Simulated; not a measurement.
# I(V) of Co(0001) / 5 layers hBN / Co(0001), part 2 of 3

How does Co(0001) / 5 layers hBN / Co(0001) conduct as the bias rises, and where does the voltage fall?

unnamed code; plane-wave DFT, PBE+D3(BJ), PAW files, collinear spin; relaxation of a short slab with its lowest layers held; PAW set soft_1 (the session's first sound run).

So far. Step 2 (Relaxing the junction's middle): The largest force component on a free atom ends at 0.028 eV/Å, under the tolerance of 0.03, after 10 steps.

### 3. The bias sweep

Bulk layers are now laid under and over the relaxed middle, so that the leads repeat exactly. The density is solved on a 9×9 mesh with one point along the slab's normal, since vacuum closes the cell; the transmission takes a finer 24×24 mesh, because tunnelling weighs small parts of the zone. The current is taken at 300 K, and the energy step of 0.036 eV resolves that Fermi function; the density is filled with the wider smearing of 0.1 eV, which the coarser mesh needs. The outer part of each lead acts as a reservoir.

This step: plane-wave DFT, PBE, PAW files, collinear spin; density and current solved under bias between two reservoirs (Landauer), middle relaxed in a short slab, bulk layers laid on; PAW set soft_1.

System of this step: Co(0001) / 5 layers hBN / Co(0001). The cell holds 35 atoms: 25 Co, 5 N and 5 B. Cell: a = 2.505 Å, b = 2.505 Å, c = 77.858 Å, α = 90.0°, β = 90.0°, γ = 120.0°. It derives from BN and Co. Regions: left lead, 13 atoms (13 Co); barrier, 10 atoms (5 N and 5 B); right lead, 12 atoms (12 Co). Vacuum lies along c.

Input file input.yaml:

```yaml
crystal:
  lattice:
    - [2.5054, 0.0, 0.0]
    - [-1.2527, 2.1697400466, 0.0]
    - [0.0, 0.0, 77.8584060314]
  atoms:
    - { symbol: Co, position: [0.0, 0.0, 0.0899067982], spin: 2.0 }
    - { symbol: Co, position: [0.3333333333, 0.6666666667, 0.1161679318], spin: 2.0 }
    - { symbol: Co, position: [0.0, 0.0, 0.1424290653], spin: 2.0 }
    - { symbol: Co, position: [0.3333333333, 0.6666666667, 0.1686901989], spin: 2.0 }
    - { symbol: Co, position: [0.0, 0.0, 0.1949513325], spin: 2.0 }
    - { symbol: Co, position: [0.3333333333, 0.6666666667, 0.221212466], spin: 2.0 }
    - { symbol: Co, position: [0.0, 0.0, 0.2474735996], spin: 2.0 }
    - { symbol: Co, position: [0.3333333333, 0.6666666667, 0.2737347332], spin: 2.0 }
    - { symbol: Co, position: [0.0, 0.0, 0.2999958667], spin: 2.0 }
    - { symbol: Co, position: [0.3333333333, 0.6666666667, 0.3262570003], spin: 2.0 }
    - { symbol: Co, position: [0.0, 0.0, 0.3525181339], spin: 2.0 }
    - { symbol: Co, position: [0.3333333333, 0.6666666667, 0.3782050242], spin: 2.0 }
    - { symbol: Co, position: [0.0, 0.0, 0.4029314534], spin: 2.0 }
    - { symbol: "N", position: [0.0, 0.0, 0.4300408598] }
    - { symbol: B, position: [0.3333333333, 0.6666666667, 0.428457711] }
    - { symbol: "N", position: [0.3333333333, 0.6666666667, 0.4705098992] }
    - { symbol: B, position: [0.0, 0.0, 0.4705011745] }
    - { symbol: "N", position: [0.0, 0.0, 0.5128341586] }
    - { symbol: B, position: [0.3333333333, 0.6666666667, 0.5128334497] }
    - { symbol: "N", position: [0.3333333333, 0.6666666667, 0.5550906995] }
    - { symbol: B, position: [0.0, 0.0, 0.5551002518] }
    - { symbol: "N", position: [0.0, 0.0, 0.5956508705] }
    - { symbol: B, position: [0.3333333333, 0.6666666667, 0.5972369582] }
    - { symbol: Co, position: [0.0, 0.0, 0.6227746194], spin: 2.0 }
    - { symbol: Co, position: [0.3333333333, 0.6666666667, 0.6474818661], spin: 2.0 }
    - { symbol: Co, position: [0.0, 0.0, 0.6737429997], spin: 2.0 }
    - { symbol: Co, position: [0.3333333333, 0.6666666667, 0.7000041333], spin: 2.0 }
    - { symbol: Co, position: [0.0, 0.0, 0.7262652668], spin: 2.0 }
    - { symbol: Co, position: [0.3333333333, 0.6666666667, 0.7525264004], spin: 2.0 }
    - { symbol: Co, position: [0.0, 0.0, 0.778787534], spin: 2.0 }
    - { symbol: Co, position: [0.3333333333, 0.6666666667, 0.8050486675], spin: 2.0 }
    - { symbol: Co, position: [0.0, 0.0, 0.8313098011], spin: 2.0 }
    - { symbol: Co, position: [0.3333333333, 0.6666666667, 0.8575709347], spin: 2.0 }
    - { symbol: Co, position: [0.0, 0.0, 0.8838320682], spin: 2.0 }
    - { symbol: Co, position: [0.3333333333, 0.6666666667, 0.9100932018], spin: 2.0 }
magnetization:
  spin_polarized: true
kpoints:
  mp_grid: { grid: [9, 9, 1] }
hamiltonian:
  xc: pbe
  pseudopotentials: { kind: paw, paw: { folder: soft_1 } }
scf:
  occupations: { method: fermi_dirac, width: 0.1 }
  max_iter: 80
output:
  current_voltage:
    leads: [[4, 6], [29, 31]]
    bias: [0.25, 0.5, 1.0]
    kmesh: [24, 24]
    de: 0.036
    electrode_ends: [12, 23]
  write_potential: true
  write_density: true
  volumetric_format: npy
  elf: true
```

The run is started by

```sh
$ dft run input.yaml --threads 4 --pin off --max-ram 15360MiB --backend cpu --events-out ev --progress --plain --runs-dir out
```

Numbers of over 12 decimals in the logs are rounded to 6 here.

The program printed:

```text
[...]
Crystal: 35 atoms, lattice volume = 423.243 Å³
Basis set: ecut = 420 eV, 8235 PW (Γ)
Bands: 309, of which v1, the nominal top of the filled ones, is band 233 counted from 1 (232 counted from 0)
Symmetry: 6 space group operations
[...]
k-points: 12 of 81 (time reversal used)
[...]
Starting moments: Σ|m| = 50 μB on 25 of 35 sites
[...]
SCF iter   1: F=—  HF=-130861.633407 eV  |F-HF|=—  |Δ(HF+E_count)|=         —  Δρ=5.99e-2 (↑4.80e-2 ↓5.99e-2)  dr2=7.19e1  dr2_m=1.01e0  M=43.956 μB ∫|m|=45.830 μB  β_m=0.30  ethr=3.10e-3  ⟨swp⟩=6.2  Hψ=28705  notcnv=0  defer=419
[...]
SCF iter  17: F=-130863.482516 eV  HF=-130863.482516 eV  |F-HF|=9.52e-9  |Δ(HF+E_count)|=   1.85e-9  Δρ=5.33e-7 (↑4.33e-7 ↓5.33e-7)  dr2=1.01e-8  dr2_m=1.84e-10  M=39.492 μB ∫|m|=43.944 μB  ethr=1.72e-11  ⟨swp⟩=11.0  Hψ=34944  notcnv=0
SCF 1 converged in 17 iterations: F = -130863.482516 eV  dr2 = 1.01e-8
[...]
bias +0 V, iteration  1: dr2 1.54e-1 eV, mean Fermi level 12.7997 eV
bias +0 V, iteration  2: dr2 6.57e-2 eV, mean Fermi level 12.8010 eV
bias +0 V, iteration  3: dr2 4.44e-3 eV, mean Fermi level 12.7988 eV
bias +0 V, iteration  4: dr2 2.66e-3 eV, mean Fermi level 12.8041 eV
bias +0 V, iteration  5: dr2 1.90e-3 eV, mean Fermi level 12.7989 eV
bias +0 V, iteration  6: dr2 2.28e-4 eV, mean Fermi level 12.8006 eV
bias +0 V, iteration  7: dr2 5.37e-5 eV, mean Fermi level 12.8003 eV
bias +0 V, iteration  8: dr2 2.18e-5 eV, mean Fermi level 12.8009 eV
bias +0 V, iteration  9: dr2 9.60e-6 eV, mean Fermi level 12.8014 eV
bias +0 V, iteration 10: dr2 4.02e-6 eV, mean Fermi level 12.8014 eV
bias +0 V, iteration 11: dr2 2.77e-6 eV, mean Fermi level 12.8014 eV
bias +0 V, iteration 12: dr2 1.08e-6 eV, mean Fermi level 12.8014 eV
bias +0 V, iteration 13: dr2 1.03e-7 eV, mean Fermi level 12.8014 eV
bias +0 V, iteration 14: dr2 1.90e-8 eV, mean Fermi level 12.8013 eV
bias +0.25 V, iteration  1: dr2 4.25e2 eV, mean Fermi level 12.7951 eV
bias +0.25 V, iteration  2: dr2 1.70e2 eV, mean Fermi level 12.7988 eV
bias +0.25 V, iteration  3: dr2 4.78e-1 eV, mean Fermi level 12.7979 eV
bias +0.25 V, iteration  4: dr2 4.35e-2 eV, mean Fermi level 12.7966 eV
bias +0.25 V, iteration  5: dr2 1.14e-1 eV, mean Fermi level 12.8013 eV
bias +0.25 V, iteration  6: dr2 1.84e-2 eV, mean Fermi level 12.7972 eV
bias +0.25 V, iteration  7: dr2 3.36e-2 eV, mean Fermi level 12.7989 eV
bias +0.25 V, iteration  8: dr2 4.87e-4 eV, mean Fermi level 12.7974 eV
bias +0.25 V, iteration  9: dr2 7.69e-3 eV, mean Fermi level 12.7987 eV
bias +0.25 V, iteration 10: dr2 2.11e-3 eV, mean Fermi level 12.7978 eV
bias +0.25 V, iteration 11: dr2 1.58e-4 eV, mean Fermi level 12.7983 eV
bias +0.25 V, iteration 12: dr2 1.37e-4 eV, mean Fermi level 12.7981 eV
bias +0.25 V, iteration 13: dr2 6.10e-6 eV, mean Fermi level 12.7980 eV
bias +0.25 V, iteration 14: dr2 1.67e-5 eV, mean Fermi level 12.7980 eV
bias +0.25 V, iteration 15: dr2 2.52e-6 eV, mean Fermi level 12.7981 eV
bias +0.25 V, iteration 16: dr2 2.46e-6 eV, mean Fermi level 12.7980 eV
bias +0.25 V, iteration 17: dr2 3.40e-7 eV, mean Fermi level 12.7980 eV
bias +0.25 V, iteration 18: dr2 2.35e-8 eV, mean Fermi level 12.7980 eV
bias +0.5 V, iteration  1: dr2 5.23e-6 eV, mean Fermi level 12.7947 eV
bias +0.5 V, iteration  2: dr2 4.35e-7 eV, mean Fermi level 12.7947 eV
bias +0.5 V, iteration  3: dr2 3.68e-6 eV, mean Fermi level 12.7947 eV
bias +0.5 V, iteration  4: dr2 2.16e-6 eV, mean Fermi level 12.7946 eV
bias +0.5 V, iteration  5: dr2 3.95e-7 eV, mean Fermi level 12.7946 eV
bias +0.5 V, iteration  6: dr2 6.49e-8 eV, mean Fermi level 12.7946 eV
bias +1 V, iteration  1: dr2 4.04e-5 eV, mean Fermi level 12.7879 eV
bias +1 V, iteration  2: dr2 8.88e-5 eV, mean Fermi level 12.7881 eV
bias +1 V, iteration  3: dr2 6.81e-5 eV, mean Fermi level 12.7882 eV
bias +1 V, iteration  4: dr2 1.14e-4 eV, mean Fermi level 12.7882 eV
bias +1 V, iteration  5: dr2 2.43e-5 eV, mean Fermi level 12.7884 eV
bias +1 V, iteration  6: dr2 1.10e-5 eV, mean Fermi level 12.7883 eV
bias +1 V, iteration  7: dr2 5.74e-7 eV, mean Fermi level 12.7884 eV
bias +1 V, iteration  8: dr2 1.89e-7 eV, mean Fermi level 12.7884 eV
bias +1 V, iteration  9: dr2 9.73e-8 eV, mean Fermi level 12.7884 eV
transmission: 636 of 6344 steps passed
transmission: 1276 of 6344 steps passed
[...]
transmission: 6344 of 6344 steps passed
[...]
SCF converged after 17 iterations
Magnetization: 39.4916 μB (252.2458 up, 212.7542 down)
Absolute magnetization: 43.9933 μB (∫|ρ↑−ρ↓|, with the PAW one-centre terms)
[...]
Per-site moments (μB) at R_I (Å): [(1.770663, 1.033141), (1.689211, 1.033141), (1.650475, 1.033141), (1.659122, 1.033141), (1.655069, 1.033141), (1.653151, 1.033141), (1.656565, 1.033141), (1.660628, 1.033141), (1.654626, 1.033141), (1.663885, 1.033141), (1.643617, 1.018140), (1.632317, 0.993310), (1.563883, 0.870662), (0.00704621, 0.598841), (-0.009528, 0.598841), (0.000449049, 0.596679), (-4.213945488688994e-5, 0.5 [...]
Free energy (F): -130863.482516 eV
[...]
Internal energy: -130862.665537 eV  (E = F + TS)
E sigma→0 (E₀):  -130863.074026 eV
Entropy (-TS):   -0.816979 eV (-23.342 meV/atom)
Fermi energy:    12.797082 eV
[...]
--- Band table (eV; the first three rows and the last of 24) ---
  k-point 0 ↑: bands = [... 229 lower, 11.2537, 11.3604, 11.3604, 11.4065, 11.4084, 11.4084, 11.5039, 11.5039, ... 72 higher]
  k-point 1 ↑: bands = [... 229 lower, 11.0557, 11.1465, 11.1700, 11.1730, 11.2103, 11.2754, 11.3155, 11.3223, ... 72 higher]
  k-point 2 ↑: bands = [... 229 lower, 11.1895, 11.1952, 11.2168, 11.2490, 11.2745, 11.3535, 11.3718, 11.3931, ... 72 higher]
  k-point 11 ↓: bands = [... 229 lower, 13.7275, 13.7370, 13.7401, 13.7532, 13.7555, 13.7568, 13.7781, 13.7835, ... 72 higher]
--- Current–voltage curve ---
  leads      : [4, 6] from 7.00 to 27.45 and [29, 31] from 50.41 to 70.86 Å, reservoirs outside 20.01 and 57.85
  electrodes : end at 31.37 and 48.49 Å
  density    : 338 bands, filled at a thermal energy of 1.000e-1 eV; current at 300 K
  bias (V)   current (A)   every other point   every other energy   edges, levels   drop (V)   electrons moved   misfit (meV)   iterations
        +0      0.0000e0            0.0000e0             0.0000e0        0.0000e0     +0.000            0.00e0           21.1   14
     +0.25    1.4002e-11          1.4126e-11           1.4002e-11      5.1518e-12     +0.250           1.04e-3           20.9   18
      +0.5    2.7240e-11          2.7586e-11           2.7273e-11      8.5522e-12     +0.499           2.07e-3           21.0   6
        +1    5.2491e-11          5.2096e-11           5.2569e-11       1.3441e-9     +0.998           4.15e-3           21.2   9
  At 0 V the conductance is 5.7448e-11 S, 1.0568e9 S/m².
```

The job ended after 27 min (4 threads of Intel Xeon Platinum 8488C (Sapphire Rapids), shared host; peak memory 5.8 GiB).

In the SCF lines HF is the Harris–Foulkes energy and dr2 the Hartree energy of the density residual, in eV; the loop may stop once dr2 is under the threshold and the program's other checks hold. Hψ counts applications of the Hamiltonian.

This step gave:

```
free energy                               : -130863.4825 eV
energy at zero smearing                   : -130863.0740 eV
Fermi energy                              : 12.80 eV
magnetization                             : 39.49 μB
absolute magnetization                    : 43.99 μB
conductance at 0 V                        : 1.06e9 S/m²
conductance at 0 V per cell               : 7.41e-7 G₀
current at 0.25 V                         : 1.40e-11 A
voltage drop at 0.25 V                    : 0.2496 V
current at 0.5 V                          : 2.72e-11 A
voltage drop at 0.5 V                     : 0.4991 V
current at 1 V                            : 5.25e-11 A
voltage drop at 1 V                       : 0.9983 V
cell area                                 : 5.436 Å²
I/V at the lowest positive bias, per cell : 7.23e-7 G₀
```

Cell area 5.436 Å². Current through one cell against bias:

```tsv
bias (V)	I (pA)	current ampere up (pA)	current_ampere down (pA)
0.000	0	0	0
0.250	14.0	12.1	1.87
0.500	27.2	23.7	3.53
1.000	52.5	42.7	9.79
```

Curves for up to five of the biases; the window between the two Fermi levels is ±V/2. Transmission per spin, zone mean, spin up against energy, zero at the mean Fermi level; read off at these points:

```tsv
energy (eV)	0 V	0.25 V	0.5 V	1 V
-0.792	-	-	-	5.5e-7
-0.720	-	-	-	6.4e-7
-0.648	-	-	-	6.9e-7
-0.612	-	-	-	5.3e-7
-0.540	-	-	2.2e-6	6.8e-7
-0.468	-	-	1.0e-6	8.4e-7
-0.396	-	1.2e-6	1.1e-6	8.7e-7
-0.360	-	1.2e-6	1.1e-6	9.8e-7
-0.288	1.2e-6	1.2e-6	1.2e-6	1.1e-6
-0.216	1.3e-6	1.2e-6	1.2e-6	1.0e-6
-0.144	1.3e-6	1.2e-6	1.2e-6	1.1e-6
-0.108	1.3e-6	1.2e-6	1.2e-6	1.1e-6
-0.036	1.3e-6	1.3e-6	1.2e-6	1.1e-6
0.000	1.3e-6	1.3e-6	1.2e-6	1.1e-6
0.036	1.3e-6	1.3e-6	1.2e-6	1.1e-6
0.108	1.3e-6	1.3e-6	1.2e-6	1.1e-6
0.144	1.3e-6	1.3e-6	1.3e-6	1.2e-6
0.216	1.3e-6	1.3e-6	1.3e-6	1.2e-6
0.288	1.3e-6	1.3e-6	1.3e-6	1.2e-6
0.360	-	1.3e-6	1.3e-6	1.2e-6
0.396	-	1.3e-6	1.3e-6	1.2e-6
0.468	-	-	1.3e-6	1.2e-6
0.540	-	-	1.3e-6	1.2e-6
0.612	-	-	-	1.3e-6
0.648	-	-	-	1.3e-6
0.720	-	-	-	1.3e-6
0.792	-	-	-	1.3e-6
```

Curves for up to five of the biases; the window between the two Fermi levels is ±V/2. Transmission per spin, zone mean, spin down against energy, zero at the mean Fermi level; read off at these points:

```tsv
energy (eV)	0 V	0.25 V	0.5 V	1 V
-0.792	-	-	-	4.9e-8
-0.720	-	-	-	8.3e-8
-0.648	-	-	-	1.3e-7
-0.612	-	-	-	1.1e-7
-0.540	-	-	1.0e-7	1.2e-7
-0.468	-	-	1.1e-7	1.4e-7
-0.396	-	7.5e-8	1.2e-7	1.6e-7
-0.360	-	6.5e-8	1.4e-7	1.9e-7
-0.288	3.1e-7	1.2e-7	7.4e-8	2.7e-7
-0.216	3.5e-7	9.6e-8	7.0e-8	1.6e-7
-0.144	2.2e-7	1.4e-7	1.1e-7	1.5e-7
-0.108	2.1e-7	1.7e-7	8.8e-8	1.6e-7
-0.072	2.4e-7	2.0e-7	1.3e-7	2.2e-7
-0.036	1.9e-7	1.8e-7	1.3e-7	1.0e-7
0.000	2.1e-7	2.0e-7	2.0e-7	7.7e-8
0.036	1.9e-7	1.9e-7	2.4e-7	8.5e-8
0.108	2.4e-7	2.4e-7	2.4e-7	1.5e-7
0.144	3.2e-7	2.2e-7	2.4e-7	1.0e-7
0.216	3.0e-7	2.9e-7	2.9e-7	1.6e-7
0.288	4.4e-7	3.9e-7	3.4e-7	4.0e-7
0.360	-	4.6e-7	4.3e-7	4.0e-7
0.396	-	5.5e-7	5.1e-7	5.0e-7
0.468	-	-	3.2e-7	8.2e-7
0.540	-	-	6.3e-7	7.3e-7
0.612	-	-	-	9.4e-7
0.648	-	-	-	1.1e-6
0.720	-	-	-	1.4e-6
0.792	-	-	-	1.5e-6
```

The open channels of the leads at 0 V, zone mean by energy, zero at the Fermi level:

```tsv
energy (eV)	channels left up	channels_left down	channels right up	channels_right down
-0.288	0.533	1.23	0.533	1.23
-0.252	0.531	1.26	0.531	1.26
-0.216	0.531	1.29	0.531	1.29
-0.180	0.594	1.26	0.594	1.26
-0.144	0.562	1.27	0.562	1.29
-0.108	0.583	1.28	0.583	1.28
-0.072	0.583	1.24	0.583	1.24
-0.036	0.583	1.30	0.583	1.30
0.000	0.583	1.28	0.583	1.28
0.036	0.583	1.32	0.583	1.32
0.072	0.573	1.28	0.573	1.28
0.108	0.573	1.31	0.573	1.31
0.144	0.562	1.31	0.562	1.31
0.180	0.542	1.26	0.542	1.26
0.216	0.562	1.22	0.562	1.22
0.252	0.604	1.24	0.604	1.24
0.288	0.604	1.20	0.604	1.20
```

Table of Hartree potential energy less that at 0 V, planar mean by z:

```tsv
z (Å)	0.25 V (eV)	0.5 V (eV)	1 V (eV)
0	-0.00305	-0.0059	-0.0152
2	0.0443	0.0888	0.176
4	0.0910	0.182	0.365
6	0.122	0.245	0.489
8	0.122	0.243	0.487
10	0.122	0.243	0.487
12	0.122	0.243	0.487
14	0.122	0.243	0.487
16	0.122	0.243	0.487
18	0.121	0.243	0.486
20	0.122	0.243	0.487
22	0.122	0.243	0.487
24	0.122	0.243	0.487
26	0.122	0.243	0.487
28	0.122	0.243	0.487
30	0.121	0.243	0.486
32	0.121	0.241	0.483
34	0.111	0.221	0.443
36	0.0619	0.124	0.249
38	0.0366	0.0734	0.148
40	-0.00370	-0.00731	-0.0137
42	-0.0473	-0.0944	-0.188
44	-0.0700	-0.140	-0.279
46	-0.118	-0.237	-0.473
48	-0.128	-0.255	-0.510
50	-0.128	-0.256	-0.512
52	-0.128	-0.257	-0.513
54	-0.128	-0.257	-0.513
56	-0.128	-0.257	-0.513
58	-0.128	-0.256	-0.511
60	-0.128	-0.255	-0.510
62	-0.128	-0.256	-0.512
64	-0.128	-0.257	-0.513
66	-0.129	-0.257	-0.513
68	-0.129	-0.257	-0.512
70	-0.128	-0.256	-0.510
72	-0.128	-0.256	-0.516
74	-0.0933	-0.186	-0.382
76	-0.0468	-0.0934	-0.193
```

Spin density in the ca plane at fractional y = 1.000, with atoms of Co and N and B within 0.2 Å of it.

Values in e/Å³, 5 rows by 16 columns, each cell a mean:
```
0.0 0.0 0.0 0.0 0.0 0.0 0.0 0.0 0.2 1.3 0.0 0.0 0.3 1.3 0.0 0.0
0.0 0.0 0.0 0.0 0.0 0.0 0.0 0.0 0.0 0.1 0.0 0.1 0.0 0.1 0.0 0.1
0.0 0.0 0.0 0.0 0.0 0.0 0.0 0.0 0.0 0.0 0.0 0.1 0.0 0.0 0.0 0.1
0.0 0.0 0.0 0.0 0.0 0.0 0.0 0.0 0.1 0.3 0.0 0.0 0.1 0.3 0.0 0.0
0.0 0.0 0.0 0.0 0.0 0.0 0.0 0.0 0.4 2.4 0.0 0.0 0.4 2.4 0.0 0.0
```
Columns run along c (16.0 Å, from fractional 0.51 to 0.71 of the cell), rows up along a (2.5 Å). Atoms in or near the plane, at fractional coordinates: N at (0.51, 0.00), B at (0.56, 0.00), N at (0.60, 0.00), Co at (0.62, 0.00), Co at (0.67, 0.00).

Valence density in the ca plane at fractional y = 1.000, with atoms of Co and N and B within 0.2 Å of it. It is the smooth field of the valence electrons, not physical close to the nuclei.

Values in e/Å³, 5 rows by 16 columns, each cell a mean:
```
 2  1  0  0  0  0  1  2  2 12  0  0  3 12  0  0
 1  0  0  1  1  0  0  1  0  1  0  1  0  1  0  1
 0  0  0  1  1  0  0  0  0  0  1  1  0  0  0  1
 1  0  0  1  1  0  1  1  1  3  0  0  1  3  0  0
 3  1  0  0  0  0  1  2  4 21  0  0  4 21  0  0
```
Columns run along c (16.0 Å, from fractional 0.51 to 0.71 of the cell), rows up along a (2.5 Å). Atoms in or near the plane, at fractional coordinates: N at (0.51, 0.00), B at (0.56, 0.00), N at (0.60, 0.00), Co at (0.62, 0.00), Co at (0.67, 0.00).

Electrostatic potential energy in the ca plane at fractional y = 1.000, with atoms of Co and N and B within 0.2 Å of it. With pseudopotentials it is smooth inside the atoms' cores, unlike the true potential.

Values in eV, 5 rows by 16 columns, each cell a mean:
```
 12  12 -11 -27  11  12 -14 -25  -1 -18  15   6 -21  12  15 -20
  7   2   7   0   8   1   5   0   9   5  15  13   4  14  15   4
  3  -5  12  11   5  -6  12  11   9   6  15  14   6  15  15   5
 10   7   0 -13  10   6  -2 -11   7  -2  15  11  -3  14  15  -3
 12  13 -14 -29  11  13 -17 -27  -5 -25  15   4 -27  10  15 -27
```
Columns run along c (16.0 Å, from fractional 0.31 to 0.52 of the cell; values clipped at the 3rd and 97th percentile), rows up along a (2.5 Å). Atoms in or near the plane, at fractional coordinates: Co at (0.35, 0.00), Co at (0.40, 0.00), N at (0.43, 0.00), B at (0.47, 0.00), N at (0.51, 0.00).

The biased cycles converged, and the potential of a lead differs from one period to the next by at most 21 meV, within some hundredths of an eV as wanted.

By hand: at 1 V the transmission averages 6.7e-7 per spin between −V/2 and V/2, so I ≈ G0 T V = 7.748×10⁻⁵ S × 6.7e-7 × 1 V = 5.2e-11 A, against 5.2e-11 A from the program's sum.

### 4. Slope of the curve

This step: plane-wave DFT, PBE, PAW files, collinear spin; density and current solved under bias between two reservoirs (Landauer), differences of the sweep; PAW set soft_1.

Table of dI/dV by differences by bias:

```tsv
bias (V)	dI/dV by differences (G0 a cell)
0.125	7.2e-7
0.375	6.8e-7
0.750	6.5e-7
```

[end of part 2 of 3]

[Logs are printed without paths, hosts, clocks, repeated set-up lines and the standing remarks that a program may print on its own settings, such as how far it seeks lower states.]

[Hosts, paths, dates, database ids (printed as entryN), source tags and the programs' standing remarks are cut or masked in the printed files.]
